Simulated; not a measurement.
# A GaN/AlN heterostructure: alignment and tunnelling, part 2 of 3

Aim: the band alignment of GaN/AlN and what a thin layer of the second crystal passes. The lead is GaN zinc blende(111) and the layer set into it AlN zinc blende(111), on a common net of side 3.164 Å (-1.7 % and +1.7 % against typed lattice constants near PBE's). Layer spacings come from each crystal relaxed along the normal on that net, and the joins take bond lengths estimated from both crystals. The first steps treat the bulk crystals alone. r2SCAN has lattice constants of its own, so the true strain differs. A measured valence offset exists (0.60 eV, GaN higher) and is compared at the end.

r2SCAN DFT, plane waves, PAW files (the session's first sound run).

So far, slowest decay in the lead, at its filling level (Å⁻¹): step 6 (transmission through the layer, stack GaN 14 / AlN 2 …) 0.152.

### Step 8. T(E) of the stack, stack GaN 14 / AlN 6, barrier thickness 7.53 Å

System of this step: GaN (14) / AlN (6). The cell holds 20 atoms: 10 N, 7 Ga and 3 Al. Cell: a = 3.164 Å, b = 3.164 Å, c = 25.793 Å, α = 93.5°, β = 86.5°, γ = 120.0°. Regions: 0: GaN, 14 atoms (7 N and 7 Ga); 1: AlN, 6 atoms (3 N and 3 Al). The structure's axis is c.

input.yaml

```yaml
crystal:
  lattice:
    - [3.164, 0.0, 0.0]
    - [-1.582, 2.7401043776, 0.0]
    - [1.582, -0.9133681259, 25.7277382413]
  atoms:
    - { symbol: "N", position: [0.0, 0.0, 0.0] }
    - { symbol: Ga, position: [0.3248299973, 0.6751700027, 0.025510008] }
    - { symbol: "N", position: [0.2996127378, 0.7003872622, 0.1011617866] }
    - { symbol: Ga, position: [0.6244427351, 0.3755572649, 0.1266717946] }
    - { symbol: "N", position: [0.5992254756, 0.4007745244, 0.2023235732] }
    - { symbol: Ga, position: [-0.0759445271, 0.0759445271, 0.2278335813] }
    - { symbol: "N", position: [-0.1011617866, 0.1011617866, 0.3034853598] }
    - { symbol: Ga, position: [0.2236682107, 0.7763317893, 0.3289953679] }
    - { symbol: "N", position: [0.1984509512, 0.8015490488, 0.4046471464] }
    - { symbol: Ga, position: [0.5232809485, 0.4767190515, 0.4301571545] }
    - { symbol: "N", position: [0.498063689, 0.501936311, 0.505808933] }
    - { symbol: Ga, position: [-0.1771063137, 0.1771063137, 0.5313189411] }
    - { symbol: "N", position: [-0.2023235732, 0.2023235732, 0.6069707197] }
    - { symbol: Ga, position: [0.1225064241, 0.8774935759, 0.6324807277] }
    - { symbol: "N", position: [0.0975474845, 0.9024525155, 0.7073575464] }
    - { symbol: Al, position: [0.4230221541, 0.5769778459, 0.7309335377] }
    - { symbol: "N", position: [0.3984510963, 0.6015489037, 0.804646711] }
    - { symbol: Al, position: [-0.2760742341, 0.2760742341, 0.8282227023] }
    - { symbol: "N", position: [-0.3006452918, 0.3006452918, 0.9019358755] }
    - { symbol: Al, position: [0.0248293777, 0.9751706223, 0.9255118668] }
kpoints:
  mp_grid: { grid: [12, 12, 1] }
scf:
  occupations: { method: fixed }
  max_iter: 120
hamiltonian:
  xc: r2scan
output:
  eigenvalues: true
  transmission:
    leads: [[6, 8]]
    kpoints: [[0.0, 0.0]]
    e_range: [-1.5, 4.2]
    de: 0.07
  write_potential: true
  write_density: true
  volumetric_format: npy
```

Launch:

```bash
$ dft run input.yaml --threads 4 --pin off --max-ram 16384MiB --backend cpu --events-out ev --progress --plain --runs-dir out
```

Elapsed: 45 s, on 4 threads of Arm Neoverse V2, shared host; peak memory 1.6 GiB.

One spin. Table of transmission, mean over the listed wavevectors by energy, zero at the highest filled level on the SCF mesh:

```csv
energy (eV),"transmission, mean over the listed wavevectors"
-1.5000,0.624
-1.2200,0.509
-1.0100,0.433
-0.7300,0.341
-0.5200,0.270
-0.2400,0.158
-0.0300,0.0133
0.2500,0
0.5300,0
0.7400,0
1.0200,0
1.2300,0
1.5100,0
1.7200,0
2.0000,0
2.2800,0.0216
2.4900,0.0989
2.7700,0.185
2.9800,0.257
3.2600,0.371
3.4700,0.467
3.7500,0.602
4.0300,0.731
```

At the listed wavevectors the lead's channels close after -0.03 eV and open again at +2.28 eV (grid energies). At +2.48 eV, 0.2 eV over the upper of these grid energies, the mean transmission is 0.096, and at -0.23 eV it is 0.15. In the worse lead the potential repeats within 30 meV, which the program flags as too much for a lead, so a field runs through the lead, as a polar stacking gives, or the lead is short.

### Step 9. T(E) of the stack, stack GaN 14 / AlN 8, barrier thickness 10.03 Å

System of this step: GaN (14) / AlN (8). The cell holds 22 atoms: 11 N, 7 Ga and 4 Al. Its edges and angles: a = 3.164 Å, b = 3.164 Å, c = 28.290 Å, α = 86.8°, β = 93.2°, γ = 120.0°. Regions: 0: GaN, 14 atoms (7 N and 7 Ga); 1: AlN, 8 atoms (4 N and 4 Al). The structure's axis is c.

input.yaml

```yaml
crystal:
  lattice:
    - [3.164, 0.0, 0.0]
    - [-1.582, 2.7401043776, 0.0]
    - [-1.582, 0.9133681259, 28.2307684013]
  atoms:
    - { symbol: "N", position: [0.0, 0.0, 0.0] }
    - { symbol: Ga, position: [0.3410827364, 0.6589172636, 0.0232482092] }
    - { symbol: "N", position: [0.3640641531, 0.6359358469, 0.0921924593] }
    - { symbol: Ga, position: [0.7051468895, 0.2948531105, 0.1154406684] }
    - { symbol: "N", position: [0.7281283062, 0.2718716938, 0.1843849185] }
    - { symbol: Ga, position: [0.0692110426, -0.0692110426, 0.2076331277] }
    - { symbol: "N", position: [0.0921924593, -0.0921924593, 0.2765773778] }
    - { symbol: Ga, position: [0.4332751957, 0.5667248043, 0.299825587] }
    - { symbol: "N", position: [0.4562566124, 0.5437433876, 0.3687698371] }
    - { symbol: Ga, position: [0.7973393487, 0.2026606513, 0.3920180462] }
    - { symbol: "N", position: [0.8203207654, 0.1796792346, 0.4609622963] }
    - { symbol: Ga, position: [0.1614035018, -0.1614035018, 0.4842105055] }
    - { symbol: "N", position: [0.1843849185, -0.1843849185, 0.5531547556] }
    - { symbol: Ga, position: [0.5254676549, 0.4745323451, 0.5764029648] }
    - { symbol: "N", position: [0.5482136551, 0.4517863449, 0.6446409654] }
    - { symbol: Al, position: [0.888708878, 0.111291122, 0.666126634] }
    - { symbol: "N", position: [0.9111013872, 0.0888986128, 0.7333041617] }
    - { symbol: Al, position: [0.2515966101, -0.2515966101, 0.7547898302] }
    - { symbol: "N", position: [0.2739891193, -0.2739891193, 0.821967358] }
    - { symbol: Al, position: [0.6144843422, 0.3855156578, 0.8434530265] }
    - { symbol: "N", position: [0.6368768514, 0.3631231486, 0.9106305543] }
    - { symbol: Al, position: [0.9773720743, 0.0226279257, 0.9321162228] }
kpoints:
  mp_grid: { grid: [12, 12, 1] }
scf:
  occupations: { method: fixed }
  max_iter: 120
hamiltonian:
  xc: r2scan
output:
  eigenvalues: true
  transmission:
    leads: [[6, 8]]
    kpoints: [[0.0, 0.0]]
    e_range: [-1.5, 4.2]
    de: 0.07
  write_potential: true
  write_density: true
  volumetric_format: npy
```

It took 56 s on 4 threads; peak memory 1.8 GiB.

At the listed wavevectors the lead's channels close after -0.03 eV and open again at +2.28 eV (grid energies). At +2.48 eV, 0.2 eV over the upper of these grid energies, the mean transmission is 0.032, and at -0.23 eV it is 0.057. In the worse lead the potential repeats within 36 meV, which the program flags as too much for a lead, so a field runs through the lead, as a polar stacking gives, or the lead is short.

### Step 10. Transmission through the layer, stack GaN 14 / AlN 10, barrier thickness 12.54 Å

System of this step: GaN (14) / AlN (10). The cell holds 24 atoms: 12 N, 7 Ga and 5 Al. Cell: a = 3.164 Å, b = 3.164 Å, c = 30.734 Å, α = 90.0°, β = 90.0°, γ = 120.0°. Regions: 0: GaN, 14 atoms (7 N and 7 Ga); 1: AlN, 10 atoms (5 N and 5 Al). The structure's axis is c.

input.yaml

```yaml
crystal:
  lattice:
    - [3.164, 0.0, 0.0]
    - [-1.582, 2.7401043776, 0.0]
    - [0.0, 0.0, 30.7337985613]
  atoms:
    - { symbol: "N", position: [0.0, 0.0, 0.0] }
    - { symbol: Ga, position: [0.3333333333, 0.6666666667, 0.0213548224] }
    - { symbol: "N", position: [0.3333333333, 0.6666666667, 0.0846840966] }
    - { symbol: Ga, position: [0.6666666667, 0.3333333333, 0.106038919] }
    - { symbol: "N", position: [0.6666666667, 0.3333333333, 0.1693681932] }
    - { symbol: Ga, position: [0.0, 0.0, 0.1907230156] }
    - { symbol: "N", position: [0.0, 0.0, 0.2540522898] }
    - { symbol: Ga, position: [0.3333333333, 0.6666666667, 0.2754071121] }
    - { symbol: "N", position: [0.3333333333, 0.6666666667, 0.3387363864] }
    - { symbol: Ga, position: [0.6666666667, 0.3333333333, 0.3600912087] }
    - { symbol: "N", position: [0.6666666667, 0.3333333333, 0.4234204829] }
    - { symbol: Ga, position: [0.0, 0.0, 0.4447753053] }
    - { symbol: "N", position: [0.0, 0.0, 0.5081045795] }
    - { symbol: Ga, position: [0.3333333333, 0.6666666667, 0.5294594019] }
    - { symbol: "N", position: [0.3333333333, 0.6666666667, 0.5921399452] }
    - { symbol: Al, position: [0.6666666667, 0.3333333333, 0.6118757723] }
    - { symbol: "N", position: [0.6666666667, 0.3333333333, 0.67358221] }
    - { symbol: Al, position: [0.0, 0.0, 0.693318037] }
    - { symbol: "N", position: [0.0, 0.0, 0.7550244748] }
    - { symbol: Al, position: [0.3333333333, 0.6666666667, 0.7747603018] }
    - { symbol: "N", position: [0.3333333333, 0.6666666667, 0.8364667395] }
    - { symbol: Al, position: [0.6666666667, 0.3333333333, 0.8562025666] }
    - { symbol: "N", position: [0.6666666667, 0.3333333333, 0.9179090043] }
    - { symbol: Al, position: [0.0, 0.0, 0.9376448314] }
kpoints:
  mp_grid: { grid: [12, 12, 1] }
scf:
  occupations: { method: fixed }
  max_iter: 120
hamiltonian:
  xc: r2scan
output:
  eigenvalues: true
  dos: { projected: true, e_range: [-5, 7], de: 0.05 }
  transmission:
    leads: [[6, 8]]
    kpoints: [[0.0, 0.0]]
    e_range: [-1.5, 4.2]
    de: 0.07
  write_potential: true
  write_density: true
  volumetric_format: npy
checkpoint:
  write: b10.run
  compress: false
  write_wavefunctions: false
```

It took 31 s on 4 threads; peak memory 1.6 GiB; 2.1 min of CPU time.

At the listed wavevectors the lead's channels close after -0.03 eV and open again at +2.28 eV (grid energies). At +2.48 eV, 0.2 eV over the upper of these grid energies, the mean transmission is 0.010, and at -0.23 eV it is 0.021. In the worse lead the potential repeats within 41 meV, which the program flags as too much for a lead, so a field runs through the lead, as a polar stacking gives, or the lead is short.

### Step 11. The series together

Times are for 4 threads of Arm Neoverse V2, shared host. The runs compared:

```csv
no.,barrier thickness (Å),potential step in the lower lead (meV),time,memory (GiB)
1,2.52,11.3,35 s,1.3
2,5.03,21.9,18 s,1.2
3,7.53,29.9,45 s,1.6
4,10.03,36.3,56 s,1.8
5,12.54,41.4,31 s,1.6
```

The runs together. The transmission, mean over the listed wavevectors by energy, zero at the highest filled level on the SCF mesh:

```csv
energy (eV),2.52,5.03,7.53,10.03,12.54
-1.500,0.849,0.675,0.624,0.703,0.888
-1.010,0.845,0.608,0.433,0.324,0.257
-0.660,1.10,0.560,0.317,0.173,0.0908
-0.520,1.08,0.521,0.270,0.130,0.0597
-0.030,0.293,0.0612,0.0133,0.00244,2.1e-4
0.530,0,0,0,0,0
1.020,0,0,0,0,0
1.510,0,0,0,0,0
2.000,0,0,0,0,0
2.490,0.693,0.283,0.0989,0.0330,0.0108
2.980,0.845,0.511,0.257,0.119,0.0538
3.470,0.894,0.654,0.467,0.356,0.297
4.030,0.915,0.754,0.731,0.864,0.998
```

### Step 12. Band offsets

This step: Band offsets by the line-up of averaged potentials, r2SCAN DFT, plane waves, PAW files.

The middles of both crystals in the thickest stack are taken as bulk-like. The averaged potential there ties each bulk run's band edges to one scale.

align.yaml

```yaml
offset:
  left: { bulk: { run: GaN.run }, window: [5.846, 11.051], period: 2.6027 }
  right: { bulk: { run: AlN.run }, window: [21.751, 25.93], period: 2.503 }
  interface: { run: b10.run, axis: 3 }
```

Launch:

```bash
$ dft align-bands align.yaml -- --threads 4 --pin off
```

It took 0.07 s on 4 threads.

Numbers from this step:

- valence-band offset: -0.9374 eV
- conduction-band offset: 0.5872 eV
- line-up of the mean potentials: 0.09839 eV
- climb of the potential across the left window: -0.08243 eV
- climb of the potential across the right window: 0.1038 eV

The valence offset is -0.94 eV. The program warns that the averaged potential varies by up to 0.10 eV inside a window, over its limit of 0.03 eV, so these middles are not quite bulk-like. The climbs have opposite signs, a built-in field, so the offset depends on where the windows lie. By hand: the valence edge lies +4.256 eV from the mean potential in the first crystal and +3.220 eV in the second, and the means differ by +0.098 eV across the join, so the offset is (+3.220) − (+4.256) + (+0.098) = -0.937 eV.

### Step 13. The alignment as a diagram

This step: Band alignment, r2SCAN DFT, plane waves, PAW files.

No new run: the edges on one scale.

Band alignment, in eV, zero at the valence edge of the left side:

```csv
,conduction bottom,valence top
GaN (r2SCAN),2.20,0.00
AlN (r2SCAN),2.79,-0.94
```

### Step 14. Relaxing the interfaces

This step: r2SCAN DFT, plane waves, PAW files.

The stack is relaxed at a fixed cell, since the spacings at the joins were only estimated. The total length stays as laid. The atoms in the middle of the lead are held.

input.yaml, as its differences from that of step 10:

```diff
@@ -38,15 +38,7 @@
 output:
-  eigenvalues: true
-  dos: { projected: true, e_range: [-5, 7], de: 0.05 }
-  transmission:
-    leads: [[6, 8]]
-    kpoints: [[0.0, 0.0]]
-    e_range: [-1.5, 4.2]
-    de: 0.07
-  write_potential: true
-  write_density: true
-  volumetric_format: npy
-checkpoint:
-  write: b10.run
-  compress: false
-  write_wavefunctions: false
+  eigenvalues: false
+  forces: true
+relax:
+  f_tol: 0.03
+  max_steps: 40
+  constraints: [{ sites: [2, 3, 4, 5, 6, 7, 8, 9, 10, 11] }]
```

Launch:

```bash
$ dft run input.yaml --threads 4 --pin off --max-ram 16384MiB --backend cpu --events-out ev --progress --plain --runs-dir out
```

Wall time 59 s (4 threads); peak memory 1.5 GiB.

Relaxation path:

```csv
step,energy less that of the first step (eV),largest force component (eV/Å)
1,0.0000,0.6192
2,-0.0134,0.2773
3,-0.0174,0.0217
4,-0.0174,0.0218
```

Forces are held to the 6 operations that the run works with; a distortion that breaks them can't arise in this run.

The atoms that moved most (Å):

```csv
atom,dx,dy,dz,length
N15,0.000,0.000,0.036,0.036
Al22,0.000,0.000,0.025,0.025
Al18,0.000,0.000,0.024,0.024
Al20,0.000,0.000,0.024,0.024
N23,0.000,0.000,0.023,0.023
Al16,0.000,0.000,0.023,0.023
Al24,0.000,0.000,0.022,0.022
N19,0.000,0.000,0.022,0.022
```

Final coordinates:

```xyz
24
Lattice="3.1640 0.0000 0.0000 -1.5820 2.7401 0.0000 0.0000 0.0000 30.7338" Properties=species:S:1:pos:R:3 pbc="T T T"
N     0.0000    0.0000   -0.0104
Ga    0.0000    1.8267    0.6567
N     0.0000    1.8267    2.6027
Ga    1.5820    0.9134    3.2590
N     1.5820    0.9134    5.2053
Ga    0.0000    0.0000    5.8616
N     0.0000    0.0000    7.8080
Ga    0.0000    1.8267    8.4643
N     0.0000    1.8267   10.4107
Ga    1.5820    0.9134   11.0670
N     1.5820    0.9134   13.0133
Ga    0.0000    0.0000   13.6696
N     0.0000    0.0000   15.6162
Ga    0.0000    1.8267   16.2754
N     0.0000    1.8267   18.2350
Al    1.5820    0.9134   18.8281
N     1.5820    0.9134   20.7233
Al    0.0000    0.0000   21.3327
N     0.0000    0.0000   23.2269
Al    0.0000    1.8267   23.8356
N     0.0000    1.8267   25.7298
Al    1.5820    0.9134   26.3392
N     1.5820    0.9134   28.2342
Al    0.0000    0.0000   28.8398
```

This step gave:

```yaml
free_energy: -33876.6083 eV
fermi_energy: 8.597 eV
```

The largest force component on a free atom ends at 0.022 eV/Å.

### Step 15. T(E) with relaxed joins, stack GaN 14 / AlN 10, barrier thickness 12.54 Å

This step: r2SCAN DFT, plane waves, PAW files; ballistic transmission by layer matching, the first crystal as both leads.

T(E) again on the relaxed positions.

input.yaml

```yaml
crystal:
  lattice:
    - [3.164, 0.0, 0.0]
    - [-1.582, 2.7401043776, 0.0]
    - [0.0, 0.0, 30.7337985613]
  atoms:
    - { symbol: "N", position: [0.0, 0.0, -0.000337273] }
    - { symbol: Ga, position: [0.3333333333, 0.6666666667, 0.0213677528] }
    - { symbol: "N", position: [0.3333333333, 0.6666666667, 0.0846840966] }
    - { symbol: Ga, position: [0.6666666667, 0.3333333333, 0.106038919] }
    - { symbol: "N", position: [0.6666666667, 0.3333333333, 0.1693681932] }
    - { symbol: Ga, position: [0.0, 0.0, 0.1907230156] }
    - { symbol: "N", position: [0.0, 0.0, 0.2540522898] }
    - { symbol: Ga, position: [0.3333333333, 0.6666666667, 0.2754071121] }
    - { symbol: "N", position: [0.3333333333, 0.6666666667, 0.3387363864] }
    - { symbol: Ga, position: [0.6666666667, 0.3333333333, 0.3600912087] }
    - { symbol: "N", position: [0.6666666667, 0.3333333333, 0.4234204829] }
    - { symbol: Ga, position: [0.0, 0.0, 0.4447753053] }
    - { symbol: "N", position: [0.0, 0.0, 0.5081127678] }
    - { symbol: Ga, position: [0.3333333333, 0.6666666667, 0.529561752] }
    - { symbol: "N", position: [0.3333333333, 0.6666666667, 0.5933218231] }
    - { symbol: Al, position: [0.6666666667, 0.3333333333, 0.6126198535] }
    - { symbol: "N", position: [0.6666666667, 0.3333333333, 0.6742833389] }
    - { symbol: Al, position: [0.0, 0.0, 0.6941110143] }
    - { symbol: "N", position: [0.0, 0.0, 0.7557430593] }
    - { symbol: Al, position: [0.3333333333, 0.6666666667, 0.7755511643] }
    - { symbol: "N", position: [0.3333333333, 0.6666666667, 0.8371841046] }
    - { symbol: Al, position: [0.6666666667, 0.3333333333, 0.8570104554] }
    - { symbol: "N", position: [0.6666666667, 0.3333333333, 0.9186705678] }
    - { symbol: Al, position: [0.0, 0.0, 0.938374721] }
kpoints:
  mp_grid: { grid: [12, 12, 1] }
scf:
  occupations: { method: fixed }
  max_iter: 120
hamiltonian:
  xc: r2scan
output:
  eigenvalues: true
  transmission:
    leads: [[6, 8]]
    kpoints: [[0.0, 0.0]]
    e_range: [-1.5, 4.2]
    de: 0.07
  write_potential: true
  write_density: true
  volumetric_format: npy
checkpoint:
  write: relaxed.run
  compress: false
  write_wavefunctions: false
```

Wall time 31 s (4 threads); peak memory 1.6 GiB; 2 min of CPU time.

This step gave:

```
gap on the k-mesh                : 2.469 eV
potential step in the lower lead : 34.6 meV
```

(Part 2 of 3 ends here.)

[Logs are printed without paths, hosts, clocks, repeated set-up lines and the standing remarks that a program may print on its own settings, such as how far it seeks lower states.]

[Hosts, paths, dates, database ids (printed as entryN), source tags and the programs' standing remarks are cut or masked in the printed files.]
